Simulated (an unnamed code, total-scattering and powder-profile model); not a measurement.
**Fe₂Co₃O₂: what the settings do to G(r)**

Space group R-3m (no. 166), a = 4.9526 Å, c = 10.9324 Å.

```
site  atom    x    y       z
  9d    Co  1/3  1/6     1/6
  3b    Fe  1/3  2/3     1/6
  3a    Fe    0    0       0
  6c     O  1/3  2/3  0.9422
```

The structure is made up (other elements in a known structure type) and was relaxed with DFT (PBEsol) in that symmetry; it need not be stable.

G(r) = 4πr[ρ(r) − ρ₀] is calculated in real space: each pair gives a Gaussian of variance (Ui + Uj)(1 − δ₂/r² + Qbroad²r²) and weight bi bj/⟨b⟩², damped by exp(−(Qdamp r)²/2) and cut at Qmax. Base settings: neutron weights, Uiso Co 0.0048, Fe 0.0051, O 0.0063 Å², Qmax 25 Å⁻¹, Qdamp 0.02 Å⁻¹, Qbroad 0.017 Å⁻¹, δ₂ 2.5 Å², r up to 10.0 Å.

Maxima of clear prominence from the shortest distance on (24 at most), r in Å (G in Å⁻²): 1.86 (0.6), 2.43 (3.4), 3.03 (5.0), 3.41 (4.2), 3.93 (-0.8), 4.23 (-0.7), 4.63 (1.5), 4.97 (3.3), 5.52 (3.0), 5.81 (3.2), 6.81 (-0.6), 7.37 (2.8), 7.78 (5.6), 8.45 (2.0), 8.90 (2.3), 9.29 (0.0).

Change: the O site 4 moved by 0.0458 Å.

Maxima: 1.83 (0.7), 2.44 (2.9), 3.01 (5.2), 3.40 (3.9), 3.93 (-0.8), 4.22 (-0.7), 4.63 (1.5), 4.96 (3.2), 5.23 (0.5), 5.54 (3.4), 5.78 (3.1), 6.36 (-2.5), 6.82 (-0.6), 7.37 (3.0), 7.77 (5.6), 8.45 (2.2), 8.89 (2.4), 9.31 (-0.4). Against the base, the maximum nearest 1.86 Å goes from 0.6 to 0.7 Å⁻² (shells may merge or split there), the r.m.s. of G beyond 7.0 Å goes from 2.43 to 2.45 and the largest change of G is +0.8 Å⁻², at 3.6 Å. Distances to the moved atoms change, so their peaks shift or split.

Measured cost: 3.2 min on 4 threads of Arm Neoverse V2, shared host (unnamed code, cell relaxation, PBEsol, spin-polarised, Fe2Co3O2, 7 atoms, k-mesh 8×8×8, cutoff 420 eV).

[Logs are printed without paths, hosts, clocks, repeated set-up lines and the standing remarks that a program may print on its own settings, such as how far it seeks lower states.]

[A formula made up here can match a known compound.]
